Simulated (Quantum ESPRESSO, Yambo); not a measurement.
SnS2 (1T monolayer), treated twice.

The cell holds 3 atoms: 1 Sn and 2 S. Cell: a = 3.705 Å, b = 3.705 Å, c = 15.000 Å, α = 90.0°, β = 90.0°, γ = 120.0°. It derives from  ([{'formula': 'SnS2', 'spacegroup': 164, 'source': 'prototype of the bulk crystal'}]). Vacuum lies along c.

```xyz
3
Lattice="3.7050 0.0000 0.0000 -1.8525 3.2086 0.0000 0.0000 0.0000 15.0000" Properties=species:S:1:pos:R:3
Sn    0.0000    0.0000    7.5000
S     0.0000    2.1391    8.9803
S     1.8525    1.0695    6.0197
```

The structure was relaxed with PBE. The runs that relaxed it are not among those shown.

The first (Yambo, G0W0 on PBE, norm-conserving files, 6×6×1 mesh, 83 bands, screening to 95.2 eV, Godby-Needs plasmon pole) moved the gap on the mesh from 1.56 eV to 3.14 eV.

Question: What gap does the second give (Yambo, evGW on PBE, norm-conserving files, 6×6×1 mesh, 83 bands, screening to 95.2 eV, Godby-Needs plasmon pole, carried to self-consistency)?

3.74 eV, that is +0.61 eV from the first. Updating W too weakens the screening and widens the gap further.

The many-body steps are scalar-relativistic: spin-orbit coupling is not in them.

Wall times in the study that this comes from, which may hold more runs than are used here (PBE, SnS2, 3 atoms, cutoff 84 Ry), on shared hosts:

| program | run | k-mesh | bands | screening cutoff | frequencies | hardware | runs | wall time |
| --- | --- | --- | --- | --- | --- | --- | --- | --- |
| Quantum ESPRESSO's pw.x | SCF | 9×9×1 | – | – | – | 8 MPI ranks of Arm Neoverse V2 | 1 | 16 s |
| Quantum ESPRESSO's pw.x | states at fixed density | 6×6×1 | 83 | – | – | 8 MPI ranks of Arm Neoverse V2 | 1 | 14 s |

Each time is that of one step. Some steps read the files of earlier runs, which need not all be listed here.

[Paths, hosts, dates, memory and timing lines, banners, echoed tables and standing remarks are left out of the program output.]

[Logs are printed without paths, hosts, clocks, repeated set-up lines and the standing remarks that a program may print on its own settings, such as how far it seeks lower states.]

[Runs of the session that timed out or met a known fault of the program may be left out.]

[Hosts, paths, dates, database ids (printed as entryN), source tags and the programs' standing remarks are cut or masked in the printed files.]

[This study's Quantum ESPRESSO runs used version 7.5.]
